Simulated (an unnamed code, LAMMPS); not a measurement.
# Liquid aqueous KCl at 333 K (171 atoms) in motion, part 2 of 3

Wanted: a short trajectory of liquid aqueous KCl at 333 K (171 atoms) with its pair distributions.

unnamed code; Kohn-Sham DFT, PBE, PAW (set soft_2), plane waves.

The cell: 53 O, 106 H, 6 K and 6 Cl. The network of contacts between molecules at the start is that of the classical potential that made the cell. The functional has no dispersion term. The density was typed from a rule of thumb and may lie off the real one at this temperature. The Brillouin zone is sampled at Γ only, in a cell whose shortest periodic width is 12 Å.

So far. Step 3 (Single point at the start): The r.m.s. force component of 0.54 eV/Å sets the starting point.

## Step 4: Dynamics at 333 K

Without a thermostat the total energy must stay constant, which tests forces and time step. The time step is 0.5 fs, short enough for the stretching of bonds to hydrogen.

input.yaml

```yaml
crystal:
  lattice:
    - [12.48006, 0.0, 0.0]
    - [0.0, 12.48006, 0.0]
    - [0.0, 0.0, 12.48006]
  atoms:
    [... the 171 atom lines of step 3 ...]
kpoints:
  mp_grid: { grid: [1, 1, 1] }
hamiltonian:
  xc: pbe
scf:
  occupations: { method: fixed }
output:
  forces: true
md:
  timestep: 0.5
  n_steps: 208
  ensemble: nve
  temperature: 333
  initial_velocities: maxwell_boltzmann
  seed: 3547
```

Launch:

```console
$ dft run input.yaml --threads 4 --pin off --max-ram 8192MiB --backend cpu --events-out ev --progress --plain --runs-dir out
```

Numbers of over 12 decimals in the logs are rounded to 6 here.

Output:

```text
Warning: md: disabling space-group detection — thermal motion breaks the input geometry's symmetry, so no spatial operation reduces the k-mesh or symmetrises the density; time reversal is kept, so that k and −k are solved as one point where they differ and the mesh holds both, and exact exchange and, on two spinor components, a DFT+U term hold to it where the run has them: [...]
[...]
Crystal: 171 atoms, lattice volume = 1943.793 Å³
Basis set: ecut = 420 eV, 37993 PW (Γ), exchange–correlation on 180×180×180 points (8 copies of the dense FFT grid, shifted against one another)
Bands: 431, of which v1, the nominal top of the filled ones, is band 260 counted from 1 (259 counted from 0)
Symmetry: 1 space group operations
k-points: 1
[...]
SCF iter   1: F=—  HF=-47501.722527 eV  |F-HF|=—  |Δ(HF+E_count)|=         —  Δρ=2.75e-3  dr2=2.29e-1  ethr=1.77e-3  ⟨swp⟩=5.0  Hψ=1365  notcnv=0  defer=168
[...]
SCF iter   9: F=-47501.589741 eV  HF=-47501.589741 eV  |F-HF|=1.02e-8  |Δ(HF+E_count)|=   3.66e-8  Δρ=1.43e-6  dr2=3.13e-8  ethr=1.92e-11  ⟨swp⟩=5.0  Hψ=1043  notcnv=0
SCF 1 converged in 9 iterations: F = -47501.589741 eV  dr2 = 3.13e-8
[...]
md step     0: t =     0.00 fs  T =   333.0 K  F+E_penalty+E_count = -47501.58974082 eV  E_kin = 7.317409 eV  conserved = -47494.27233228 eV  (9 SCF iters)
[... from here on, the SCF cycles and remarks between the steps are left out ...]
md step     1: t =     0.50 fs  T =   333.8 K  F+E_penalty+E_count = -47501.60926786 eV  E_kin = 7.334360 eV  conserved = -47494.27490792 eV  (8 SCF iters)
md step     2: t =     1.00 fs  T =   327.8 K  F+E_penalty+E_count = -47501.47746327 eV  E_kin = 7.202972 eV  conserved = -47494.27449112 eV  (8 SCF iters)
md step     3: t =     1.50 fs  T =   315.9 K  F+E_penalty+E_count = -47501.21028818 eV  E_kin = 6.941666 eV  conserved = -47494.26862248 eV  (8 SCF iters)
md step     4: t =     2.00 fs  T =   302.6 K  F+E_penalty+E_count = -47500.90671607 eV  E_kin = 6.648448 eV  conserved = -47494.25826795 eV  (8 SCF iters)
md step     5: t =     2.50 fs  T =   294.9 K  F+E_penalty+E_count = -47500.72871090 eV  E_kin = 6.479408 eV  conserved = -47494.24930291 eV  (5 SCF iters)
md step     6: t =     3.00 fs  T =   298.7 K  F+E_penalty+E_count = -47500.81218515 eV  E_kin = 6.563567 eV  conserved = -47494.24861783 eV  (4 SCF iters)
md step     7: t =     3.50 fs  T =   314.4 K  F+E_penalty+E_count = -47501.16675277 eV  E_kin = 6.908940 eV  conserved = -47494.25781250 eV  (4 SCF iters)
md step     8: t =     4.00 fs  T =   335.9 K  F+E_penalty+E_count = -47501.65295954 eV  E_kin = 7.381387 eV  conserved = -47494.27157226 eV  (4 SCF iters)
md step     9: t =     4.50 fs  T =   354.0 K  F+E_penalty+E_count = -47502.06083302 eV  E_kin = 7.778775 eV  conserved = -47494.28205800 eV  (4 SCF iters)
md step    10: t =     5.00 fs  T =   361.5 K  F+E_penalty+E_count = -47502.22793141 eV  E_kin = 7.943759 eV  conserved = -47494.28417269 eV  (8 SCF iters)
md step    11: t =     5.50 fs  T =   356.8 K  F+E_penalty+E_count = -47502.11835984 eV  E_kin = 7.840483 eV  conserved = -47494.27787692 eV  (5 SCF iters)
md step    12: t =     6.00 fs  T =   343.9 K  F+E_penalty+E_count = -47501.82519677 eV  E_kin = 7.557753 eV  conserved = -47494.26744372 eV  (4 SCF iters)
md step    13: t =     6.50 fs  T =   329.8 K  F+E_penalty+E_count = -47501.50664440 eV  E_kin = 7.248096 eV  conserved = -47494.25854848 eV  (4 SCF iters)
md step    14: t =     7.00 fs  T =   320.6 K  F+E_penalty+E_count = -47501.30013781 eV  E_kin = 7.045415 eV  conserved = -47494.25472287 eV  (4 SCF iters)
md step    15: t =     7.50 fs  T =   319.1 K  F+E_penalty+E_count = -47501.26724984 eV  E_kin = 7.011497 eV  conserved = -47494.25575248 eV  (4 SCF iters)
md step    16: t =     8.00 fs  T =   324.7 K  F+E_penalty+E_count = -47501.39387477 eV  E_kin = 7.134703 eV  conserved = -47494.25917175 eV  (4 SCF iters)
md step    17: t =     8.50 fs  T =   335.0 K  F+E_penalty+E_count = -47501.62499903 eV  E_kin = 7.361981 eV  conserved = -47494.26301837 eV  (4 SCF iters)
md step    18: t =     9.00 fs  T =   347.1 K  F+E_penalty+E_count = -47501.89506864 eV  E_kin = 7.628091 eV  conserved = -47494.26697761 eV  (4 SCF iters)
md step    19: t =     9.50 fs  T =   357.9 K  F+E_penalty+E_count = -47502.13656658 eV  E_kin = 7.865323 eV  conserved = -47494.27124336 eV  (4 SCF iters)
md step    20: t =    10.00 fs  T =   364.4 K  F+E_penalty+E_count = -47502.28116446 eV  E_kin = 8.006315 eV  conserved = -47494.27484950 eV  (8 SCF iters)
md step    21: t =    10.50 fs  T =   364.1 K  F+E_penalty+E_count = -47502.27650294 eV  E_kin = 8.001177 eV  conserved = -47494.27532607 eV  (4 SCF iters)
md step    22: t =    11.00 fs  T =   357.3 K  F+E_penalty+E_count = -47502.12239694 eV  E_kin = 7.851931 eV  conserved = -47494.27046589 eV  (4 SCF iters)
md step    23: t =    11.50 fs  T =   347.6 K  F+E_penalty+E_count = -47501.89987905 eV  E_kin = 7.638623 eV  conserved = -47494.26125613 eV  (4 SCF iters)
[...]
md step   201: t =   100.50 fs  T =   386.6 K  F+E_penalty+E_count = -47502.76525337 eV  E_kin = 8.494923 eV  conserved = -47494.27033048 eV  (4 SCF iters)
md step   202: t =   101.00 fs  T =   374.1 K  F+E_penalty+E_count = -47502.48360850 eV  E_kin = 8.221498 eV  conserved = -47494.26211077 eV  (4 SCF iters)
md step   203: t =   101.50 fs  T =   364.3 K  F+E_penalty+E_count = -47502.25944911 eV  E_kin = 8.004259 eV  conserved = -47494.25519038 eV  (4 SCF iters)
md step   204: t =   102.00 fs  T =   361.5 K  F+E_penalty+E_count = -47502.19775293 eV  E_kin = 7.944059 eV  conserved = -47494.25369380 eV  (4 SCF iters)
md step   205: t =   102.50 fs  T =   366.9 K  F+E_penalty+E_count = -47502.32073207 eV  E_kin = 8.062390 eV  conserved = -47494.25834175 eV  (4 SCF iters)
md step   206: t =   103.00 fs  T =   377.3 K  F+E_penalty+E_count = -47502.55695794 eV  E_kin = 8.290880 eV  conserved = -47494.26607753 eV  (4 SCF iters)
md step   207: t =   103.50 fs  T =   387.4 K  F+E_penalty+E_count = -47502.78594942 eV  E_kin = 8.512971 eV  conserved = -47494.27297861 eV  (4 SCF iters)
md step   208: t =   104.00 fs  T =   392.4 K  F+E_penalty+E_count = -47502.89842811 eV  E_kin = 8.621986 eV  conserved = -47494.27644198 eV  (8 SCF iters)
SCF converged after 8 iterations
Free energy (F): -47502.898428 eV
[...]
Internal energy: -47502.898428 eV  (E = F + TS)
E sigma→0 (E₀):  -47502.898428 eV
Fermi energy:    -1.441480 eV
[...]
--- Forces (eV/Å), atoms counted from 1 ---
  atom   1  O     -0.65170392    -0.24538329     0.05419457
  atom   2  H     -0.11642708     0.27018431    -1.08374268
  atom   3  H      0.79025356     0.00530878     0.76130799
  atom   4  O     -0.58940017     0.06311762     0.83370340
  atom   5  H      0.31349229     0.01463386    -0.06996553
  atom   6  H      0.24922038     0.16257981    -0.00400134
  atom   7  O      0.05211387     0.23976752     0.03080551
  atom   8  H     -0.42177760     0.92016243    -0.22881952
  atom   9  H      0.64677381    -0.95769705     0.48032660
  atom  10  O     -0.46165875    -0.94205625     0.53325132
  atom  11  H     -0.14846275     0.79633875    -0.15414374
  atom  12  H      0.91924502    -0.02318410    -0.32881519
  atom  13  O     -0.93900761    -0.48800496    -1.45163729
  atom  14  H     -0.14231353     0.17395653     0.15867362
[...]
atom 170  Cl    -0.01352405    -0.03654433     0.14136681
  atom 171  Cl    -0.18592788    -0.26467481     0.14176448
  max |Σ_I F_I| component: 1.35e-4 eV/Å
--- MD trajectory: 208 steps, t = 0.0 → 104.0 fs ---
  final state: T = 392.4 K   F+E_penalty+E_count = -47502.89842811 eV   E_kin = 8.621986 eV
  conserved energy: peak-to-peak 3.555e-2 eV (2.079e-4 eV/atom) over 104.0 fs
```

Elapsed: 34 min, on 4 threads of Arm Neoverse V2, shared host; peak memory 2.3 GiB.

The program notes that it switched symmetry off.

The trajectory, sampled:

```
time (fs)  T (K)  potential (meV/atom)  conserved (meV/atom)
      0.0    333                   0.0                  0.00
      7.0    321                   1.7                  0.10
     14.0    388                  -7.1                 -0.04
     21.0    367                  -4.3                  0.08
     27.5    379                  -5.8                  0.04
     34.5    389                  -7.2                  0.04
     41.5    395                  -7.9                  0.04
     48.5    381                  -6.1                  0.03
     55.5    371                  -4.9                  0.04
     62.5    372                  -5.0                  0.03
     69.5    365                  -4.0                  0.05
     76.5    372                  -5.0                  0.05
     83.0    370                  -4.7                  0.06
     90.0    388                  -7.1                 -0.01
     97.0    367                  -4.3                  0.09
    104.0    392                  -7.7                 -0.02
```

Mean square displacement from the first frame to the last: O 0.35 Å², H 0.52 Å², K 0.15 Å², Cl 0.15 Å².

Mean square displacement against time lag:

```
time lag (fs)  Cl (Å²)   H (Å²)   K (Å²)   O (Å²)
          0.5   6.2e-6   2.3e-4   5.8e-6   1.6e-5
          2.5   1.5e-4  0.00544   1.5e-4   3.9e-4
          4.5   4.9e-4   0.0156   4.7e-4  0.00123
          9.0  0.00192   0.0473  0.00185  0.00475
         11.0  0.00283   0.0657  0.00276  0.00702
         13.0  0.00391   0.0857  0.00384  0.00971
         15.5  0.00549    0.110  0.00542   0.0136
         17.5  0.00692    0.128  0.00687   0.0172
         21.5   0.0102    0.167   0.0103   0.0255
         24.0   0.0126    0.191   0.0127   0.0314
         26.0   0.0147    0.208   0.0149   0.0364
         28.0   0.0169    0.223   0.0172   0.0418
         30.5   0.0198    0.239   0.0203   0.0490
         34.5   0.0248    0.256   0.0257   0.0612
         36.5   0.0275    0.261   0.0287   0.0676
         39.0   0.0311    0.265   0.0326   0.0760
         41.0   0.0341    0.269   0.0358   0.0830
         43.0   0.0372    0.273   0.0393   0.0901
         47.5   0.0446    0.281   0.0474    0.107
         49.5   0.0480    0.285   0.0512    0.114
         52.0   0.0524    0.290   0.0560    0.124
```

The drift taken off is the plain mean over atoms, not the centre of mass, so with hydrogen in the cell the heavy atoms' values at short lags are too large.

Over the second half of 104 fs the temperature averages 375 K with swings of 10 K r.m.s. The conserved energy stays within 0.21 meV/atom, peak to peak. From first frame to last H has the largest mean square displacement, 0.52 Å² at the end; the farthest move is 1.85 Å. The run spans 0.10 ps, too short for its means to be equilibrium values.

## Step 5: Distances and neighbours late in the run

The g(r) is a mean over the second half; what follows it is taken at the last frame.

Bonds before and after, by the cutoffs listed below:

```
pair  bonds before  bonds after  mean before (Å)  mean after (Å)  spread before (Å)  spread after (Å)
 H-O           106          106            1.000           0.989              0.000             0.025
Cl-K             8            8            3.254           3.250              0.152             0.155
```

Density 1.20 g/cm³, 11.37 Å³ an atom.

Mean of 15 frames. g(r), total and by pair (bins of 0.2 Å):

```
r (Å)  total   H-H    H-O  H-Cl   H-K   O-O  O-Cl
 0.90   4.05  0.00  10.55  0.00  0.00  0.00  0.00
 1.10   1.71  0.00   4.45  0.00  0.00  0.00  0.00
 1.30   0.00  0.00   0.00  0.00  0.00  0.00  0.00
 1.50   0.88  2.17   0.11  0.00  0.00  0.00  0.00
 1.70   0.64  0.83   0.82  0.00  0.00  0.00  0.00
 1.90   0.54  0.33   1.00  0.58  0.00  0.00  0.00
 2.10   0.59  0.87   0.41  2.20  0.00  0.00  0.00
 2.30   0.63  1.14   0.28  1.83  0.00  0.00  0.00
 2.50   0.63  1.09   0.30  1.06  0.00  0.35  0.00
 2.70   0.76  0.87   0.42  0.65  0.26  1.90  0.00
 2.90   0.94  0.82   0.86  0.36  0.85  1.78  0.84
 3.10   1.23  1.02   1.37  0.24  1.86  1.30  2.47
 3.30   1.31  1.03   1.60  0.43  1.88  1.11  2.02
 3.50   1.22  1.02   1.42  1.29  1.70  1.12  1.07
 3.70   1.15  1.15   1.21  1.25  1.29  1.13  0.95
 3.90   1.10  1.16   1.08  0.96  1.12  1.29  0.58
 4.10   1.04  1.08   0.99  1.02  1.04  1.23  0.59
 4.30   0.95  0.98   0.89  1.09  0.64  0.96  1.09
 4.50   0.95  0.96   0.96  0.94  0.69  0.91  1.21
 4.70   0.95  0.99   0.93  0.87  0.95  0.91  1.02
 4.90   0.93  0.97   0.89  0.99  0.95  0.81  0.96
 5.10   0.95  0.98   0.93  1.05  1.23  0.71  1.01
 5.30   0.97  0.90   1.00  1.06  1.08  0.95  1.29
 5.50   0.99  0.98   1.00  0.97  0.99  0.92  1.25
 5.70   1.01  1.02   0.98  1.19  1.16  0.91  1.29
 5.90   1.04  1.07   1.00  1.16  0.87  1.08  0.84
 6.10   1.03  1.00   1.02  1.21  0.99  1.02  1.12
```

Bonds by pair of elements; cutoffs follow the first minimum of g(r), held within bounds set by covalent radii, and pairs that aren't listed don't count as bonded:

```
pair A-B  cutoff (Å)  bonds  mean length (Å)  spread (Å)  shortest (Å)  B about A  A about B
     H-O        1.21    106            0.989       0.025         0.937          1          2
     O-K        3.58     32             3.02       0.307          2.48      0.604       5.33
    Cl-K        3.68      8             3.25       0.155          3.01       1.33       1.33
```

The cutoff for O-K falls short of the minimum of g(r), so counts run low and odd coordinations can be artefacts.

How many atoms have how many bonded neighbours:

```
element  mean  0    1   2   3  4  5  6  7  8
     Cl  1.33  1    3   1   1  0  0  0  0  0
      H     1  0  106   0   0  0  0  0  0  0
      K  6.67  0    0   0   0  0  1  2  1  2
      O  2.60  0    0  27  21  4  1  0  0  0
```

Bond angles, per cent of each kind in bins of 5°:

```
angle (°)  O-K-O  H-O-K  H-O-H  Cl-K-O
    40–45    0.0    1.6    0.0     0.0
    45–50    0.0    0.0    0.0     0.0
    50–55    3.9    0.0    0.0     2.8
    55–60    5.2    0.0    0.0     2.8
    60–65    5.2    3.1    0.0     2.8
    65–70    7.8    0.0    0.0     2.8
    70–75    3.9    3.1    0.0     2.8
    75–80   10.4    6.2    0.0    13.9
    80–85    5.2    4.7    0.0     5.6
    85–90    9.1    7.8    0.0     5.6
    90–95    1.3    6.2    0.0     5.6
   95–100    6.5    4.7    5.7     8.3
  100–105    5.2    6.2   18.9     8.3
  105–110    5.2    9.4   43.4     0.0
  110–115    2.6    9.4   22.6     8.3
  115–120    1.3    7.8    7.5     0.0
  120–125    2.6    6.2    1.9     2.8
  125–130    7.8    3.1    0.0     2.8
  130–135    2.6    4.7    0.0     2.8
  135–140    0.0    6.2    0.0     5.6
  140–145    3.9    6.2    0.0     2.8
  145–150    3.9    1.6    0.0     0.0
  150–155    0.0    0.0    0.0     5.6
  155–160    3.9    0.0    0.0     2.8
  160–165    1.3    0.0    0.0     0.0
  165–170    0.0    0.0    0.0     0.0
  170–175    1.3    1.6    0.0     2.8
  175–180    0.0    0.0    0.0     2.8
```

Bond angles (no mean is given where the spread exceeds 20°):

```
 angle  count  mean (°)  spread (°)
 O-K-O     77         -           -
 H-O-K     64         -           -
 H-O-H     53       108         4.8
Cl-K-O     36         -           -
 K-O-K      7      99.1        10.5
```

Hydrogen bonds between water molecules (O–O under 3.5 Å, H–O···O angle under 30°):

```
hydrogen bonds to other water  molecules
                            0          0
                            1          9
                            2         17
                            3         15
                            4         10
                            5          2
```

First shells of the ions:

```
ion  count                 shell  mean number
  K      6  water O within 3.6 A          5.5
```

Bond length by coordination (bonds to H left out):

```
element  coordination  atoms  mean bond length (Å)
     Cl             1      3                  3.30
     Cl             2      1                  3.24
     Cl             3      1                  3.21
      K             5      1                  3.02
      K             6      2                  2.93
      K             7      1                  3.24
      K             8      2                  3.10
      O             3     21                  2.98
      O             4      4                  3.02
      O             5      1                  3.21
```

The 53 water molecules hold 2.6 hydrogen bonds each to other water on average, with a mean O–O distance of 2.89 Å. Ion shells in this frame: K 5.5 (water O within 3.6 Å).

[end of part 2 of 3]

[Logs are printed without paths, hosts, clocks, repeated set-up lines and the standing remarks that a program may print on its own settings, such as how far it seeks lower states.]

[Hosts, paths, dates, database ids (printed as entryN), source tags and the programs' standing remarks are cut or masked in the printed files.]
